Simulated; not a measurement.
# Simulated STM of Cu(110)-(1x2)-Li, longbridge site, part 2 of 3

What would an STM show on Cu(110)-(1x2)-Li, longbridge site at several biases?

Plane-wave DFT, LDA, built-in PAW (the session's first sound run).

So far, work function, upper face (eV): step 2 (relaxing the slab) 3.10.

## (3) Band densities for the images

This step: plane-wave DFT, LDA, built-in PAW; Tersoff-Hamann images.

In the Tersoff-Hamann model the current follows the density of the states between the Fermi level and the bias, at the tip's place. That density is a faint tail, so the mesh is dense, empty bands are added and converged tightly, and narrow windows give the spectrum.

The input, input.yaml:

```yaml
crystal:
  lattice:
    - [7.22, 0.0, 0.0]
    - [0.0, 2.5526554801, 0.0]
    - [0.0, 0.0, 24.0475712414]
  atoms:
    - { symbol: Cu, position: [0.0, 0.0, 0.3534660492] }
    - { symbol: Cu, position: [0.5, 0.0, 0.3534660492] }
    - { symbol: Cu, position: [0.25, 0.5, 0.4065411697] }
    - { symbol: Cu, position: [0.75, 0.5, 0.4065411697] }
    - { symbol: Cu, position: [0.0040308271, 0.0, 0.4538742496] }
    - { symbol: Cu, position: [0.4959691729, 0.0, 0.4538742496] }
    - { symbol: Cu, position: [0.25, 0.5, 0.512576975] }
    - { symbol: Cu, position: [0.75, 0.5, 0.5053539445] }
    - { symbol: Cu, position: [-0.0175089083, 0.0, 0.552600108] }
    - { symbol: Cu, position: [0.5175089083, 0.0, 0.552600108] }
    - { symbol: Li, position: [0.25, 0.0, 0.6081486035] }
kpoints:
  mp_grid: { grid: [8, 24, 1] }
hamiltonian:
  xc: lda
scf:
  occupations: { method: fermi_dirac, width: 0.05 }
  convergence: { dr2_threshold: 1.0e-09 }
  n_extra_bands: 23
efield:
  axis: 3
  dipole_correction: true
  ramp_position: 0.97
  ramp_width: 0.06
output:
  band_densities:
    - { e_range: [-0.3, 0] }
    - { e_range: [-1.0, 0] }
    - { e_range: [-2.0, 0] }
    - { e_range: [0, 0.3] }
    - { e_range: [0, 1.0] }
    - { e_range: [0, 2.0] }
    - { e_range: [-2.0, -1.8] }
    - { e_range: [-1.8, -1.6] }
    - { e_range: [-1.6, -1.4] }
    - { e_range: [-1.4, -1.2] }
    - { e_range: [-1.2, -1.0] }
    - { e_range: [-1.0, -0.8] }
    - { e_range: [-0.8, -0.6] }
    - { e_range: [-0.6, -0.4] }
    - { e_range: [-0.4, -0.2] }
    - { e_range: [-0.2, 0.0] }
    - { e_range: [0.0, 0.2] }
    - { e_range: [0.2, 0.4] }
    - { e_range: [0.4, 0.6] }
    - { e_range: [0.6, 0.8] }
    - { e_range: [0.8, 1.0] }
    - { e_range: [1.0, 1.2] }
    - { e_range: [1.2, 1.4] }
    - { e_range: [1.4, 1.6] }
    - { e_range: [1.6, 1.8] }
    - { e_range: [1.8, 2.0] }
  band_residual_tolerance: 0.0001
  dos: { projected: true, e_range: [-5, 4] }
  write_potential: true
  write_density: true
  volumetric_format: npy
```

On the command line:

```bash
> dft run input.yaml --threads 4 --pin off --max-ram 6144MiB --backend cpu --events-out ev --progress --plain --runs-dir out
```

Numbers of over 12 decimals in the logs are rounded to 6 here.

The program printed:

```text
[...]
Crystal: 11 atoms, lattice volume = 443.201 Å³
Basis set: ecut = 420 eV, 8697 PW (Γ)
Bands: 120, of which v1, the nominal top of the filled ones, is band 97 counted from 1 (96 counted from 0)
Symmetry: 4 space group operations
[...]
k-points: 65 of 192
[...]
SCF iter   1: F=—  HF=-65754.376877 eV  |F-HF|=—  |Δ(HF+E_count)|=         —  Δρ=1.20e-2  dr2=4.18e-1  ethr=1.77e-3  p=0.121 e·Å  D=4.94e-2 V/Å  ΔV_dip=-1.19 eV  dr2_dipole=1.56e-2  V_vac-E_F(+/−)=3.25/4.44 eV  ⟨swp⟩=8.1  Hψ=35000  notcnv=0  defer=506
[...]
SCF iter  16: F=-65754.289439 eV  HF=-65754.289439 eV  |F-HF|=1.51e-9  |Δ(HF+E_count)|=  4.07e-10  Δρ=2.35e-7  dr2=2.68e-10  ethr=1.00e-12  p=0.154 e·Å  D=6.28e-2 V/Å  ΔV_dip=-1.51 eV  dr2_dipole=1.41e-12  V_vac-E_F(+/−)=3.01/4.52 eV  ⟨swp⟩=19.9  Hψ=37405  notcnv=0
SCF 1 converged in 16 iterations: F = -65754.289439 eV  dr2 = 2.68e-10
[...]
SCF converged after 16 iterations
Free energy (F): -65754.289439 eV
[...]
Internal energy: -65754.256694 eV  (E = F + TS)
E sigma→0 (E₀):  -65754.273066 eV
Entropy (-TS):   -0.032745 eV (-2.977 meV/atom)
Fermi energy:    1.837776 eV
Dipole field:    D = 0.062752 V/Å  (p = 0.153697 e·Å, saw-weighted, corrected)
Work function:   Φ+ = 3.0133 eV   Φ− = 4.5223 eV
[...]
--- Band table (eV; the first three rows and the last of 65) ---
  k-point 0: bands = [... 93 lower, 0.3111, 0.3233, 0.3265, 0.3894, 0.5232, 1.5111, 1.8537, 1.8575, ... 19 higher]
  k-point 1: bands = [... 93 lower, 0.2406, 0.3569, 0.3785, 0.3916, 0.6196, 1.6423, 1.8955, 1.9113, ... 19 higher]
  k-point 2: bands = [... 93 lower, 0.2570, 0.3022, 0.4537, 0.5442, 0.8381, 1.9191, 2.0486, 2.0703, ... 19 higher]
  k-point 64: bands = [... 93 lower, 1.7978, 1.8018, 2.7607, 3.1723, 3.2173, 3.4282, 4.3544, 4.9386, ... 19 higher]
--- Band densities, each state counted as filled ---
  window                                       electrons  max residual (eV)  cut levels
  e_range: [-0.3, 0]                            1.062500             3.1e-6           0
  e_range: [-1, 0]                              3.500000             3.1e-6           0
  e_range: [-2, 0]                             27.604167             3.1e-6           0
  e_range: [0, 0.3]                             1.291667             2.6e-5           0
  e_range: [0, 1]                               4.000000             2.8e-5           0
  e_range: [0, 2]                               7.822917             4.2e-5           0
  e_range: [-2, -1.8]                           7.770833             1.3e-6           0
  e_range: [-1.8, -1.6]                         9.083333             1.3e-6           0
  e_range: [-1.6, -1.4]                         5.166667             1.4e-6           0
  e_range: [-1.4, -1.2]                         1.291667             1.7e-6           0
  e_range: [-1.2, -1]                           0.791667             1.2e-6           0
  e_range: [-1, -0.8]                           0.625000             1.7e-6           0
  e_range: [-0.8, -0.6]                         0.916667             1.6e-6           0
  e_range: [-0.6, -0.4]                         0.562500             1.6e-6           0
  e_range: [-0.4, -0.2]                         0.656250             2.6e-6           0
  e_range: [-0.2, 0]                            0.739583             3.1e-6           0
  e_range: [0, 0.2]                             0.812500             2.0e-5           0
  e_range: [0.2, 0.4]                           0.843750             2.6e-5           0
  e_range: [0.4, 0.6]                           0.781250             2.5e-5           0
  e_range: [0.6, 0.8]                           0.947917             2.7e-5           0
  e_range: [0.8, 1]                             0.614583             2.8e-5           0
  e_range: [1, 1.2]                             0.739583             4.2e-5           0
  e_range: [1.2, 1.4]                           0.510417             2.6e-5           0
  e_range: [1.4, 1.6]                           1.083333             2.5e-5           0
  e_range: [1.6, 1.8]                           0.729167             2.4e-5           0
  e_range: [1.8, 2]                             0.760417             2.3e-5           0
```

Run time: 2.7 min. Hardware: 4 threads of Intel Xeon Platinum 8124M at 3.00GHz (Skylake/Cascade Lake), shared host; peak memory 3.7 GiB.

Numbers from this step:

```yaml
energy_at_zero_smearing: -65754.2731 eV
work_function_upper_face: 3.013 eV
work_function_lower_face: 4.522 eV
dipole_along_the_normal: 0.1537 e·Å
decay_constant_at_minus_0p3_v: 1.080 Å⁻¹
decay_constant_at_minus_1_v: 1.098 Å⁻¹
decay_constant_at_minus_2_v: 1.084 Å⁻¹
decay_constant_at_plus_0p3_v: 0.8469 Å⁻¹
decay_constant_at_plus_1_v: 0.8583 Å⁻¹
decay_constant_at_plus_2_v: 0.6978 Å⁻¹
step_between_the_vacuum_levels: -1.509 eV
```

Tip height over the top atom over a1 and a2. Constant current at the density 9.206e-05 e/Å^3, sample bias +0.3 V.

Ten even steps from '0' (3.06 Å) to '9' (4.35 Å):
```
6789999999887653210001345
6789999999887653210001345
6789999999887653210001345
6789999999887653210001345
6789999999887653210001345
6789999999887653210001345
6789999999887653210001345
6789999999887653210001345
6789999999887653210001345
6789999999887653210001345
6789999999887653210001345
6789999999887653210001345
6789999999887653210001345
6789999999887653210001345
6789999999887653210001345
6789999999887653210001345
6789999999887653210001345
6789999999887653210001345
```
Columns: a1 from 0 to 0.96; rows upwards: a2 from 0 to 0.944.

Tip height over the top atom over a1 and a2. Constant current at the density 5.862e-05 e/Å^3, sample bias -0.3 V.

Ten even steps from '0' (1.60 Å) to '9' (2.85 Å):
```
6788999999887653210001345
6788999999887653210001345
6789999999887653210001345
6789999999887653210001345
7789999999887653210001345
7789999999887653210001345
7789999999987653210001345
7889999999987653210001345
7889999999987653210001345
7889999999987653210001345
7789999999987653210001345
7789999999887653210001345
7789999999887653210001345
6789999999887653210001345
6789999999887653210001345
6788999999887653210001345
6788999999887653210001345
6788999999887653210001345
```
Columns: a1 from 0 to 0.96; rows upwards: a2 from 0 to 0.944.

Tip height over the top atom over a1 and a2. Constant current at the density 2.025e-04 e/Å^3, sample bias -1 V.

Ten even steps from '_' (1.78 Å) to '@' (2.81 Å):
```
**##%%%%@@@@@@@@@@@@%%%%##**++--::..______..--==++
**##%%%%@@@@@@@@@@@@%%%%##**++--::..______..--==++
**##%%@@@@@@@@@@@@@@%%%%##**++--::..______..::==++
**##%%@@@@@@@@@@@@@@%%%%##**++--::..______..::==++
**##%%@@@@@@@@@@@@@@%%%%##**++--::..______..::==++
**##%%@@@@@@@@@@@@@@%%%%##**++--::..______..::==++
**##%%@@@@@@@@@@@@@@%%%%##**++--::..______..::==++
**##%%@@@@@@@@@@@@@@%%%%##**++--::..______..::==++
**##%%@@@@@@@@@@@@@@%%%%##**++--::________..::==++
**##%%@@@@@@@@@@@@@@%%%%##**++--::..______..::==++
**##%%@@@@@@@@@@@@@@%%%%##**++--::..______..::==++
**##%%@@@@@@@@@@@@@@%%%%##**++--::..______..::==++
**##%%@@@@@@@@@@@@@@%%%%##**++--::..______..::==++
**##%%@@@@@@@@@@@@@@%%%%##**++--::..______..::==++
**##%%@@@@@@@@@@@@@@%%%%##**++--::..______..::==++
**##%%%%@@@@@@@@@@@@%%%%##**++--::..______..--==++
**##%%%%@@@@@@@@@@@@%%%%##**++--::..______..--==++
**##%%%%@@@@@@@@@@@@%%%%##**++--::..______..--==++
```
Columns: a1 from 0 to 0.96; rows upwards: a2 from 0 to 0.944.

Tip height over the top atom over a1 and a2. Constant current at the density 4.306e-04 e/Å^3, sample bias -2 V.

Ten even steps from '_' (1.81 Å) to '@' (2.80 Å):
```
**##%%@@@@@@@@@@@@@@%%%%##**==--::..______..--==++
**##%%@@@@@@@@@@@@@@%%%%##**==--::..______..--==++
**##%%@@@@@@@@@@@@@@%%%%##**==--::..______..--==++
**##%%@@@@@@@@@@@@@@%%%%##**==--::..______..::==++
**##%%@@@@@@@@@@@@@@%%%%##**==--::..______..::==++
**##%%@@@@@@@@@@@@@@%%%%##**==--::..______..::==++
**##%%@@@@@@@@@@@@@@%%%%##**==--::..______..::==++
**##%%@@@@@@@@@@@@@@%%%%##**==--::..______..::==++
**##%%@@@@@@@@@@@@@@%%%%##**==--::________..::==++
**##%%@@@@@@@@@@@@@@%%%%##**==--::..______..::==++
**##%%@@@@@@@@@@@@@@%%%%##**==--::..______..::==++
**##%%@@@@@@@@@@@@@@%%%%##**==--::..______..::==++
**##%%@@@@@@@@@@@@@@%%%%##**==--::..______..::==++
**##%%@@@@@@@@@@@@@@%%%%##**==--::..______..::==++
**##%%@@@@@@@@@@@@@@%%%%##**==--::..______..--==++
**##%%@@@@@@@@@@@@@@%%%%##**==--::..______..--==++
**##%%@@@@@@@@@@@@@@%%%%##**==--::..______..--==++
**##%%@@@@@@@@@@@@@@%%%%##**==--::..______..--==++
```
Columns: a1 from 0 to 0.96; rows upwards: a2 from 0 to 0.944.

Density over a1 and a2. Constant height 4 Å over the top atom, sample bias -1 V.

Values in units of 1e-5 e/Å³, 12 rows by 16 columns, each cell a mean:
```
0.9 1.1 1.3 1.4 1.4 1.4 1.2 1.0 0.8 0.5 0.4 0.3 0.2 0.3 0.4 0.6
0.9 1.1 1.3 1.4 1.5 1.4 1.2 1.0 0.8 0.5 0.4 0.3 0.2 0.3 0.4 0.6
0.9 1.1 1.3 1.4 1.5 1.4 1.2 1.0 0.8 0.5 0.4 0.3 0.2 0.3 0.4 0.6
0.9 1.1 1.3 1.4 1.5 1.4 1.2 1.0 0.8 0.5 0.4 0.3 0.2 0.3 0.4 0.6
0.9 1.1 1.3 1.4 1.5 1.4 1.2 1.0 0.8 0.5 0.4 0.3 0.2 0.3 0.4 0.6
0.9 1.1 1.3 1.4 1.5 1.4 1.2 1.0 0.8 0.5 0.4 0.3 0.2 0.3 0.4 0.6
0.9 1.1 1.3 1.4 1.5 1.4 1.2 1.0 0.8 0.5 0.4 0.3 0.2 0.3 0.4 0.6
0.9 1.1 1.3 1.4 1.5 1.4 1.2 1.0 0.8 0.5 0.4 0.3 0.2 0.3 0.4 0.6
0.9 1.1 1.3 1.4 1.5 1.4 1.2 1.0 0.8 0.5 0.4 0.3 0.2 0.3 0.4 0.6
0.9 1.1 1.3 1.4 1.5 1.4 1.2 1.0 0.8 0.5 0.4 0.3 0.2 0.3 0.4 0.6
0.9 1.1 1.3 1.4 1.5 1.4 1.2 1.0 0.8 0.5 0.4 0.3 0.2 0.3 0.4 0.6
0.9 1.1 1.3 1.4 1.4 1.4 1.2 1.0 0.8 0.5 0.4 0.3 0.2 0.3 0.4 0.6
```
Columns: a1 from 0 to 0.96; rows upwards: a2 from 0 to 0.944.

Local density of states 4 A over the top atom against energy, zero at the Fermi level; values in e/(Å³ eV):

| energy (eV) | mean over the cell | over Li (atom 11) | over Cu (atom 9) |
| --- | --- | --- | --- |
| -1.90 | 1.7e-6 | 2.5e-6 | 1.8e-6 |
| -1.70 | 1.4e-6 | 2.5e-6 | 1.4e-6 |
| -1.50 | 1.0e-5 | 1.8e-5 | 9.8e-6 |
| -1.30 | 2.5e-5 | 4.2e-5 | 2.4e-5 |
| -1.10 | 1.3e-5 | 2.1e-5 | 1.2e-5 |
| -0.90 | 8.2e-6 | 1.3e-5 | 7.9e-6 |
| -0.70 | 9.1e-6 | 1.5e-5 | 8.7e-6 |
| -0.50 | 8.0e-6 | 1.4e-5 | 7.7e-6 |
| -0.30 | 7.1e-6 | 1.3e-5 | 7.0e-6 |
| -0.10 | 9.1e-6 | 1.7e-5 | 8.3e-6 |
| 0.10 | 3.4e-4 | 6.4e-4 | 3.1e-4 |
| 0.30 | 2.6e-4 | 5.0e-4 | 2.3e-4 |
| 0.50 | 2.1e-4 | 4.0e-4 | 2.0e-4 |
| 0.70 | 2.0e-4 | 3.4e-4 | 1.9e-4 |
| 0.90 | 1.4e-4 | 2.5e-4 | 1.3e-4 |
| 1.10 | 1.6e-4 | 3.1e-4 | 1.4e-4 |
| 1.30 | 3.4e-4 | 6.4e-4 | 3.1e-4 |
| 1.50 | 0.00138 | 0.00259 | 0.00125 |
| 1.70 | 9.6e-4 | 0.00185 | 8.7e-4 |
| 1.90 | 7.0e-4 | 0.00137 | 6.2e-4 |

States from 0 to 1 eV. The planar mean of the window's density by height over the top atom:

| height over the top atom (Å) | planar mean of the window's density (e/Å³) |
| --- | --- |
| 1.50 | 0.00972 |
| 1.75 | 0.00732 |
| 2.00 | 0.00534 |
| 2.25 | 0.00380 |
| 2.50 | 0.00264 |
| 2.75 | 0.00181 |
| 3.00 | 0.00122 |
| 3.25 | 8.2e-4 |
| 3.50 | 5.4e-4 |
| 3.75 | 3.5e-4 |
| 4.00 | 2.3e-4 |
| 4.25 | 1.5e-4 |
| 4.50 | 9.6e-5 |
| 4.75 | 6.2e-5 |
| 5.00 | 4.0e-5 |
| 5.25 | 2.5e-5 |
| 5.50 | 1.6e-5 |
| 5.75 | 1.0e-5 |
| 6.00 | 6.5e-6 |
| 6.25 | 4.2e-6 |
| 6.50 | 2.6e-6 |
| 6.75 | 1.7e-6 |
| 7.00 | 1.1e-6 |
| 7.25 | 6.6e-7 |

Projected DOS per atom over height of the atomic layer and energy from the Fermi level. Layers: Cu2 Cu2 Cu2 Cu2 Cu2 Li from below.

Values in states/eV, 22 rows by 6 columns, each cell a mean:
```
0.07 0.06 0.08 0.11 0.19 0.17
0.07 0.05 0.05 0.05 0.08 0.07
0.10 0.08 0.07 0.06 0.10 0.09
0.12 0.11 0.09 0.08 0.10 0.13
0.20 0.15 0.13 0.11 0.17 0.24
0.23 0.18 0.14 0.14 0.17 0.35
0.20 0.18 0.16 0.14 0.14 0.30
0.25 0.19 0.18 0.17 0.18 0.29
0.26 0.24 0.25 0.24 0.21 0.38
0.33 0.24 0.26 0.26 0.24 0.45
0.29 0.25 0.26 0.27 0.26 0.14
0.36 0.28 0.30 0.30 0.31 0.14
0.61 0.36 0.43 0.34 0.43 0.19
5.28 3.04 2.77 1.83 2.05 0.12
5.49 3.39 3.28 3.82 4.80 0.08
4.71 2.82 3.17 2.93 4.59 0.11
3.05 2.80 2.26 2.64 3.12 0.06
2.66 3.55 3.50 3.47 3.34 0.11
1.55 3.00 1.89 2.64 2.74 0.05
0.71 2.29 2.07 2.48 1.81 0.06
0.67 1.78 2.56 2.52 1.37 0.06
0.44 1.02 1.68 1.21 0.70 0.03
```
Columns: height of the atomic layer (Å) from 8.5 to 14.6 (not evenly spaced); rows upwards: energy from the Fermi level (eV) from -4.97 to 3.92.

Band density in the ca plane at fractional y = 0.000, with atoms of Cu and Li within 0.2 Å of it.

Values in units of 1e-2 Å⁻³, 10 rows by 16 columns, each cell a mean:
```
0.0 0.3 2.7 0.9 0.8 2.6 0.3 4.4 0.7 0.1 0.0 0.0 0.0 0.0 0.0 0.0
0.0 0.2 0.5 0.4 0.4 0.4 0.5 0.5 0.3 0.1 0.0 0.0 0.0 0.0 0.0 0.0
0.0 0.1 0.4 0.5 0.4 0.4 0.6 0.5 0.2 0.1 0.0 0.0 0.0 0.0 0.0 0.0
0.0 0.2 0.6 0.4 0.4 0.5 0.4 0.7 0.4 0.1 0.0 0.0 0.0 0.0 0.0 0.0
0.0 0.3 4.7 1.4 1.3 5.1 0.3 6.3 0.7 0.2 0.0 0.0 0.0 0.0 0.0 0.0
0.0 0.2 2.7 1.0 1.0 3.4 0.3 1.8 0.6 0.2 0.0 0.0 0.0 0.0 0.0 0.0
0.0 0.1 0.4 0.4 0.5 0.4 0.4 0.5 0.4 0.2 0.1 0.0 0.0 0.0 0.0 0.0
0.0 0.1 0.3 0.5 0.5 0.4 0.5 0.4 0.3 0.2 0.0 0.0 0.0 0.0 0.0 0.0
0.0 0.2 0.5 0.4 0.5 0.5 0.4 0.5 0.5 0.2 0.1 0.0 0.0 0.0 0.0 0.0
0.0 0.3 4.7 1.5 1.5 5.8 0.3 3.8 0.6 0.2 0.0 0.0 0.0 0.0 0.0 0.0
```
Columns run along c (16.0 Å, from fractional 0.25 to 0.91 of the cell), rows up along a (7.2 Å). Atoms in or near the plane, at fractional coordinates: Cu at (0.35, 0.00), Cu at (0.35, 0.50), Cu at (0.45, 0.00), Cu at (0.45, 0.50), Cu at (0.55, 0.98), Cu at (0.55, 0.52), Li at (0.61, 0.25).

Band density in the ca plane at fractional y = 0.000, with atoms of Cu and Li within 0.2 Å of it.

Ten steps, logarithmic in the rise over the least value, from '0' (0.00 Å⁻³) to '9' (0.61 Å⁻³), each cell a mean:
```
00012358741137863115984321100000000000000000
00012344321123332212554321000000000000000000
00011222222222222222233211000000000000000000
00001122222222222222222210000000000000000000
00001122222222222222222110000000000000000000
00001122222222222222222210000000000000000000
00011222222222222222233211000000000000000000
00012344321123332212554321000000000000000000
00012358741137863115984321100000000000000000
00012369841148973115874322100000000000000000
00012346531135653113443322110000000000000000
00011233221122222212233322110000000000000000
00001122222222222222222221100000000000000000
00001112222222222222221121000000000000000000
00001112222222222222221121000000000000000000
00001122222222222222222221100000000000000000
00011233221122222212233322110000000000000000
00012346531135653113443322110000000000000000
00012369841148973115874322100000000000000000
```
Columns run along c (16.0 Å, from fractional 0.25 to 0.91 of the cell), rows up along a (7.2 Å). Atoms in or near the plane, at fractional coordinates: Cu at (0.35, 0.00), Cu at (0.35, 0.50), Cu at (0.45, 0.00), Cu at (0.45, 0.50), Cu at (0.55, 0.98), Cu at (0.55, 0.52), Li at (0.61, 0.25).

Band density in the ca plane at fractional y = 0.000, with atoms of Cu and Li within 0.2 Å of it.

Ten steps, logarithmic in the rise over the least value, from '0' (0 Å⁻³) to '9' (11 Å⁻³), each cell a mean:
```
00001268740026751004874100000000000000000000
00000134320002210001442100000000000000000000
00000011100000000000111000000000000000000000
00000000000000000000000000000000000000000000
00000000000000000000000000000000000000000000
00000000000000000000000000000000000000000000
00000011100000000000111000000000000000000000
00000134320002320002442100000000000000000000
00001268740026752004873100000000000000000000
00001269841037862014773100000000000000000000
00000246630014541002431100000000000000000000
00000122210001110000110000000000000000000000
00000000000000000000000000000000000000000000
00000000000000000000000000000000000000000000
00000000000000000000000000000000000000000000
00000000000000000000000000000000000000000000
00000122210001110000110000000000000000000000
00000246530014531002331100000000000000000000
00001269841037862014873100000000000000000000
```
Columns run along c (16.0 Å, from fractional 0.25 to 0.91 of the cell), rows up along a (7.2 Å). Atoms in or near the plane, at fractional coordinates: Cu at (0.35, 0.00), Cu at (0.35, 0.50), Cu at (0.45, 0.00), Cu at (0.45, 0.50), Cu at (0.55, 0.98), Cu at (0.55, 0.52), Li at (0.61, 0.25).

By hand: a state at energy E under a flat barrier decays with κ = 0.512 √(barrier in eV) Å⁻¹. For the window at +0.3 V the mean barrier is 3.01 − (+0.15) = 2.86 eV, so κ = 0.87 Å⁻¹ for states at the zone centre; the fit gives 0.85 Å⁻¹. The two agree.

Over the biases and setpoints the corrugation runs from 0.77 to 1.8 Å.

(Part 2 of 3 ends here.)

[Logs are printed without paths, hosts, clocks, repeated set-up lines and the standing remarks that a program may print on its own settings, such as how far it seeks lower states.]

[Hosts, paths, dates, database ids (printed as entryN), source tags and the programs' standing remarks are cut or masked in the printed files.]
